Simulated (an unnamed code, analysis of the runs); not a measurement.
# Scatterers in a linear Pb chain, part 2 of 2

Wanted: T(E), conductance and thermopower of the chain with each of a few defects.

unnamed code; DFT RPBE, plane waves, PAW; relaxation of a chain's period (the session's first sound run).

So far, transmission at the energy nearest the Fermi level, one spin: step 5 (transmission, defect one Pb replaced by Li) 0.411.

## Step 7: Transmission, defect one atom moved sideways, not relaxed (continued)

Projected DOS an atom over height of the atomic layer and energy from the Fermi level. Layers: Pb Pb Pb Pb Pb Pb Pb Pb Pb Pb Pb Pb (hydrogen named only where alone); broadened by a Gaussian of 0.15 eV, since few k-points sample the long cell.

Values in states/eV, 22 rows by 12 columns, each cell a mean:
```
0.89 0.91 0.95 0.89 0.87 0.95 0.97 0.95 0.87 0.89 0.95 0.91
0.95 0.87 0.91 0.93 0.86 0.92 0.98 0.92 0.86 0.93 0.91 0.87
0.99 0.98 0.98 0.99 0.97 0.99 1.06 0.99 0.97 0.99 0.98 0.98
0.93 0.97 0.92 0.97 0.93 0.95 1.02 0.95 0.93 0.97 0.92 0.97
1.10 1.11 1.08 1.12 1.08 1.11 1.18 1.11 1.08 1.12 1.08 1.11
1.27 1.23 1.27 1.25 1.22 1.30 1.30 1.30 1.22 1.25 1.27 1.23
1.47 1.49 1.50 1.44 1.49 1.56 1.54 1.56 1.49 1.44 1.50 1.49
2.10 2.08 2.06 2.09 2.14 2.10 2.04 2.10 2.14 2.09 2.06 2.08
2.10 2.11 2.14 2.14 2.06 1.93 1.87 1.93 2.06 2.14 2.14 2.11
0.65 0.63 0.60 0.60 0.61 0.64 0.68 0.64 0.61 0.60 0.60 0.63
0.25 0.23 0.17 0.16 0.20 0.27 0.32 0.27 0.20 0.16 0.17 0.23
0.18 0.18 0.19 0.20 0.20 0.21 0.22 0.21 0.20 0.20 0.19 0.18
0.16 0.19 0.24 0.28 0.27 0.24 0.23 0.24 0.27 0.28 0.24 0.19
0.23 0.24 0.27 0.30 0.32 0.33 0.34 0.33 0.32 0.30 0.27 0.24
0.44 0.43 0.42 0.40 0.37 0.36 0.35 0.36 0.37 0.40 0.42 0.43
0.27 0.27 0.26 0.24 0.22 0.21 0.21 0.21 0.22 0.24 0.26 0.27
0.03 0.03 0.03 0.02 0.02 0.02 0.02 0.02 0.02 0.02 0.03 0.03
0.00 0.00 0.00 0.00 0.00 0.00 0.00 0.00 0.00 0.00 0.00 0.00
0.00 0.00 0.00 0.00 0.00 0.00 0.00 0.00 0.00 0.00 0.00 0.00
0.00 0.00 0.00 0.00 0.00 0.00 0.00 0.00 0.00 0.00 0.00 0.00
0.00 0.00 0.00 0.00 0.00 0.00 0.00 0.00 0.00 0.00 0.00 0.00
0.00 0.00 0.00 0.00 0.00 0.00 0.00 0.00 0.00 0.00 0.00 0.00
```
Columns: height of the atomic layer (Å) from 0 to 32.5; rows upwards: energy from the Fermi level (eV) from -3.98 to 1.47.

The conductance is 2.98 G₀, with 3 channels a spin open in the lead. The lead's Hamiltonian steps by 5.4 meV, which the program lets pass, though it counts in the error estimate.

## Step 8: Landauer integrals

This step: Landauer integrals over the computed T(E), interpolated linearly between its energies (analysis of the runs above).

Numbers from this step:

* conductance at 300 K, interpolated from T(E): 2.984 G₀
* thermopower at 300 K: -0.1367 μV/K
* Lorenz number over L0: 0.9991

T(E) held rigid; rough near sharp steps of T(E). Conductance at 300 K against shift of the leads' level:

shift of the leads' level (eV), conductance at 300 K (G₀) and a bar from the least value:
```
     -1.6       0.99 
     -1.4       0.99 
     -1.2       0.99 
     -1.0       0.99 
     -0.8       0.98 
     -0.6       2.39 #####################
     -0.4       2.90 #############################
     -0.2       2.96 #############################
      0.0       2.98 ##############################
      0.2       2.99 ##############################
      0.4       3.00 ##############################
      0.6       3.00 ##############################
      0.8       3.00 ##############################
      1.0       3.00 ##############################
      1.2       2.99 ##############################
      1.4       2.99 ##############################
      1.6       2.98 ##############################
```

T(E) held rigid; rough near sharp steps of T(E). Table of thermopower at 300 K by shift of the leads' level:

shift of the leads' level (eV), thermopower at 300 K (μV/K) and a bar from the least value:
```
    -1.65        0.0 ##############################
    -1.55        0.0 ##############################
    -1.40        0.0 ##############################
    -1.30        0.0 ##############################
    -1.20        0.1 ##############################
    -1.10        0.1 ##############################
    -0.95        0.3 ##############################
    -0.85        0.2 ##############################
    -0.75      -11.6 ########################
    -0.65      -56.3 
    -0.50       -4.4 ############################
    -0.40       -1.3 #############################
    -0.30       -0.7 #############################
    -0.15       -0.3 ##############################
    -0.05       -0.2 ##############################
     0.05       -0.1 ##############################
     0.15       -0.1 ##############################
     0.30       -0.1 ##############################
     0.40        0.0 ##############################
     0.50        0.0 ##############################
     0.65        0.0 ##############################
     0.75        0.0 ##############################
     0.85        0.0 ##############################
     0.95        0.0 ##############################
     1.10        0.1 ##############################
     1.20        0.0 ##############################
     1.30        0.1 ##############################
     1.40        0.1 ##############################
     1.55        0.1 ##############################
     1.65        0.1 ##############################
```

The two levels move by half the bias each and T(E) is held rigid. Current from the zero-bias T(E) against bias:

```tsv
bias (V)	current from the zero-bias T(E) (μA)
0.000	0
0.100	23.1
0.200	46.2
0.300	69.3
0.400	92.4
0.500	115
0.600	138
0.700	161
0.800	184
0.900	207
1.000	230
1.100	252
1.200	274
1.300	293
1.400	310
1.500	326
1.600	342
1.700	357
1.800	372
1.900	388
2.000	403
```

The thermopower is -0.137 μV/K. The Lorenz ratio is 1.00, where the Wiedemann-Franz law gives 1. Moving the level by up to 0.1 eV either way gives -0.24 to -0.087 μV/K.

## Step 9: What came out

- conductance of the perfect wire: 3.00 G₀
- conductance, one Pb replaced by Li: 0.402 G₀
- thermopower, one Pb replaced by Li: 2.56 μV/K
- conductance, one atom moved sideways, not relaxed: 2.98 G₀
- thermopower, one atom moved sideways, not relaxed: -0.137 μV/K

In words: The lowest conductance comes with one Pb replaced by Li (0.402 G₀) and the highest with one atom moved sideways, not relaxed (2.98 G₀). With one Pb replaced by Li, 13 % of the conductance of that run's own lead (3.00 G₀) is left, so it blocks most of the current. With one atom moved sideways, not relaxed, 99 % of the conductance of that run's own lead (3.00 G₀) is left, so it scatters little at the Fermi level. Transport is coherent and elastic here: the atoms are frozen, so scattering by vibrations plays no part. Spin-orbit coupling is left out, which matters for the bands of heavy atoms. In 1 run the program finds the step of the lead's Hamiltonian too large, so longer leads may change the transmission. One term of the program's error estimate for a conductance, of a junction or of the perfect wire, reaches 15 % in this session. A cell with an odd number of electrons ran without spin; a level of the scatterer near the Fermi level could split if spin were allowed. The lead's cell of one atom keeps the chain straight and evenly spaced; a zigzag or dimerised form may lie lower.

Run time: 42 s on 4 threads of Arm Neoverse V2, shared host (unnamed code, SCF, transmission and DOS, RPBE, Pb, 12 atoms, k-mesh 1×1×4, cutoff 420 eV).

[Logs are printed without paths, hosts, clocks, repeated set-up lines and the standing remarks that a program may print on its own settings, such as how far it seeks lower states.]

[Hosts, paths, dates, database ids (printed as entryN), source tags and the programs' standing remarks are cut or masked in the printed files.]
